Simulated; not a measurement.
## K3As (model cell, started as anti-ReO3 type): the cell at rest

Wanted: the relaxed cell of K3As (model cell, started as anti-ReO3 type).

Method: DFT PBEsol, scalar-relativistic, plane waves, PAW.

Report form: the programs' logs are mostly left out.

The structure was built from a prototype and need not be the compound's stable phase.

### Step 1. The starting structure

Symmetry: Pm-3m, No. 221, cubic system. Conventional cell: a = 6.174 Å, b = 6.174 Å, c = 6.174 Å, α = 90.00°, β = 90.00°, γ = 90.00°. Nearest to As lie 6 K at 3.09 Å. Nearest to K lie 2 As at 3.09 Å. Farther neighbours are not listed.

### Step 2. A coarse first look

First a cheap look: the gap decides the mesh and the occupations, the pressure tells how far the cell has to move.

Contents of input.yaml:

```yaml
crystal:
  lattice:
    - [6.174, 0.0, 0.0]
    - [0.0, 6.174, 0.0]
    - [0.0, 0.0, 6.174]
  atoms:
    - { symbol: As, position: [0.0, 0.0, 0.0] }
    - { symbol: K, position: [0.5, 0.0, 0.0] }
    - { symbol: K, position: [0.0, 0.5, 0.0] }
    - { symbol: K, position: [0.0, 0.0, 0.5] }
kpoints:
  mp_grid: { grid: [4, 4, 4] }
hamiltonian:
  xc: pbesol
scf:
  occupations: { method: gaussian, width: 0.1 }
output:
  forces: true
  stress: true
  eigenvalues: true
```

The run is started by

```sh
$ dft run input.yaml --threads 4 --pin off --max-ram 7168MiB --backend cpu --events-out ev --progress --plain --runs-dir out
```

Run time: 0.5 s. Hardware: 4 threads of AMD EPYC 9R45 (Zen 5), shared host; peak memory 0.55 GiB.

This step gave:

- pressure: 1.306 GPa
- volume per atom: 58.84 Å³
- gap on the k-mesh: 0 eV

The coarse mesh shows no gap and a pressure of 1.3 GPa.

### Step 3. Relaxation

Harmonic phonons are second derivatives at a point where the forces vanish, and they are wanted at zero stress, so atoms and cell are relaxed first.

input.yaml, as its differences from that of step 2:

```diff
@@ -11,3 +11,3 @@
 kpoints:
-  mp_grid: { grid: [4, 4, 4] }
+  mp_grid: { grid: [6, 6, 6] }
 hamiltonian:
@@ -20 +20,6 @@
   eigenvalues: true
+relax:
+  adjacent_minimum: "off"
+  f_tol: 0.005
+  max_steps: 80
+  cell: { stress_tol: 0.05 }
```

The job ended after 3.4 s (4 threads; peak memory 0.68 GiB; 12 s of CPU time).

The steps of the relaxation:

```
step  energy less that of the first step (eV)  largest force component (eV/Å)  pressure (GPa)  volume (Å³)
   1                                   0.0000                          0.0000            1.28       235.34
   2                                  -0.0758                          0.0000            0.66       248.07
   3                                  -0.1097                          0.0000            0.10       263.10
   4                                  -0.1106                          0.0000            0.00       266.12
  5*                                  -0.1113                          0.0000            0.01       266.12
```

Relaxation steps marked * repeat the geometry before them on a plane-wave basis chosen anew for their cell, so energy and pressure can jump there.

Forces are held to the 48 operations that the run works with; a distortion that breaks them can't arise in this run.

```
conventional cell, symmetrised  before  after   change
                         a (Å)   6.174  6.432   +4.2 %
                         b (Å)   6.174  6.432   +4.2 %
                         c (Å)   6.174  6.432   +4.2 %
              volume (Å³/atom)   58.84  66.53  +13.1 %
```

This step gave:

```
pressure        : 0.006939 GPa
volume per atom : 66.53 Å³
```

In this step the volume went from 58.84 to 66.53 Å³/atom.

### Step 4. Relaxation

The relaxation is repeated from its end on the same settings, as a check that it has come to rest.

input.yaml, the sections that differ from step 3:

```yaml
crystal:
  lattice:
    - [6.4322185243, 0.0, 0.0]
    - [0.0, 6.4322185243, 0.0]
    - [0.0, 0.0, 6.4322185243]
  atoms:
    - { symbol: As, position: [0.0, 0.0, 0.0] }
    - { symbol: K, position: [0.5, 0.0, 0.0] }
    - { symbol: K, position: [0.0, 0.5, 0.0] }
    - { symbol: K, position: [0.0, 0.0, 0.5] }
output:
  forces: true
  stress: true
  eigenvalues: true
  write_density: true
  write_potential: true
  elf: true
  volumetric_format: npy
# kpoints, hamiltonian, scf, relax: as in step 3
```

The job ended after 1.6 s (4 threads; peak memory 0.68 GiB; 5.3 s of CPU time).

Little changed from the start: no atom moved by 0.005 Å and no cell edge by 0.1 %.

Electrostatic potential energy in the ac plane at fractional y = 0.000, with atoms of As and K within 0.2 Å of it. With pseudopotentials it is smooth inside the atoms' cores, unlike the true potential.

Values in eV, 10 rows by 16 columns, each cell a mean:
```
 -1  -9  -6   3   3  -1 -17 -35 -38 -28  -7   2   4   0 -12  -4
 -5  -1   3   5   4   2  -1  -5  -7  -3   1   3   5   5   1  -4
  3   3   4   4   4   3   3   2   2   2   3   4   4   4   4   3
-15  -8  -1   2   3   3   3   3   3   3   3   3   3   1  -4 -13
-42 -35 -10   0   2   3   3   3   3   3   3   3   1  -3 -23 -41
-38 -28  -8   0   2   3   3   3   3   3   3   3   2  -2 -18 -36
 -6  -2   1   3   3   3   3   3   3   3   3   3   3   2   0  -4
  3   4   5   5   4   3   2   1   1   2   3   4   5   5   4   3
 -9  -6   1   5   4   1  -4 -13 -16  -9  -1   3   5   4  -2  -8
  4  -6  -9   3   3  -2 -23 -40 -42 -34 -10   1   4  -1 -12   2
```
Columns run along a (6.4 Å; values clipped at the 3rd and 97th percentile), rows up along c (6.4 Å). Atoms in or near the plane, at fractional coordinates: As at (0.00, 0.00), K at (0.50, 0.00), K at (0.00, 0.50).

Valence density in the ac plane at fractional y = 0.000, with atoms of As and K within 0.2 Å of it. It is the smooth field of the valence electrons, not physical close to the nuclei.

Ten steps, logarithmic in the rise over the least value, from '0' (0 e/Å³) to '9' (27 e/Å³), each cell a mean:
```
963100245553101248
532100124432000124
211000012210000112
110000000000000001
000000000000000000
100000000000000001
321000000000000023
542000000000000135
653100000000000245
553100000000000245
432000000000000124
210000000000000012
000000000000000000
000000000000000000
111000001100000011
321100023321000123
752100135542001136
973100245653101259
```
Columns run along a (6.4 Å), rows up along c (6.4 Å). Atoms in or near the plane, at fractional coordinates: As at (0.00, 0.00), K at (0.50, 0.00), K at (0.00, 0.50).

ELF in the ac plane at fractional y = 0.000, with atoms of As and K within 0.2 Å of it. It is the smooth field of the valence electrons, not physical close to the nuclei.

Ten even steps from '_' (0.01) to '@' (0.87), each cell a mean:
```
::==##%%==__++@@@@%%@@@@::..**%%**--
**##%%%%++__--%%@@@@@@**..::##%%##**
##%%%%%%++....==##%%**::__::##%%%%%%
****##**++..____::::..____--**####**
....::----::____________..----::::..
::..______..____________....____..::
@@%%++..______________________::**@@
@@@@%%==____________________..**@@@@
##@@@@**..__________________::%%@@%%
%%@@@@++____________________::##@@@@
@@@@##::______________________==%%@@
**==::________________________..--++
______..::::____________..::....____
====++++++::______..______--++++++==
##%%%%##++..__::++**==..__--**%%%%%%
####%%%%++__::##@@@@%%++__::##%%%%##
--++##%%==__==@@@@@@@@%%....**%%##==
::--####==__**@@%%##@@@@::..**##**::
```
Columns run along a (6.4 Å), rows up along c (6.4 Å). Atoms in or near the plane, at fractional coordinates: As at (0.00, 0.00), K at (0.50, 0.00), K at (0.00, 0.50).

In this step the volume went from 66.53 to 66.53 Å³/atom.

### Step 5. Relaxing to small forces for the phonons

Phonons need a cell at rest on their own settings, so the relaxation is repeated with tight tolerances on forces and stress on the k mesh and occupations of the first response run.

input.yaml, the sections that differ from step 4:

```yaml
scf:
  occupations: { method: methfessel_paxton, width: 0.15 }
output:
  forces: true
  stress: true
  eigenvalues: true
relax:
  adjacent_minimum: "off"
  f_tol: 0.001
  max_steps: 60
  cell: { stress_tol: 0.01 }
# crystal, kpoints, hamiltonian: as in step 4
```

Wall time 1.6 s (4 threads); peak memory 0.67 GiB; 5.4 s of CPU time.

Little changed from the start: no atom moved by 0.005 Å and no cell edge by 0.1 %.

This step gave:

```
pressure : 0.006254 GPa
```

The forces vanish by symmetry and the pressure is 0.006 GPa, within the tolerances set. The cell now holds 66.53 Å³/atom.

### Step 6. Results

```
space group after relaxation (within 0.01 Å) : Pm-3m
lattice constant a                           : 6.432 Å
lattice constant b                           : 6.432 Å
lattice constant c                           : 6.432 Å
volume per atom                              : 66.5 Å³
```

What this shows: The forces vanish by symmetry and the pressure is 0.006 GPa, within the tolerances set. The cell now holds 66.53 Å³/atom. The relaxation keeps the symmetry of its start, so it says nothing on stability against lower symmetry. The starting cell was built on a prototype and not taken from a measurement, so the phase need not exist.

[Logs are printed without paths, hosts, clocks, repeated set-up lines and the standing remarks that a program may print on its own settings, such as how far it seeks lower states.]

[Hosts, paths, dates, database ids (printed as entryN), source tags and the programs' standing remarks are cut or masked in the printed files.]
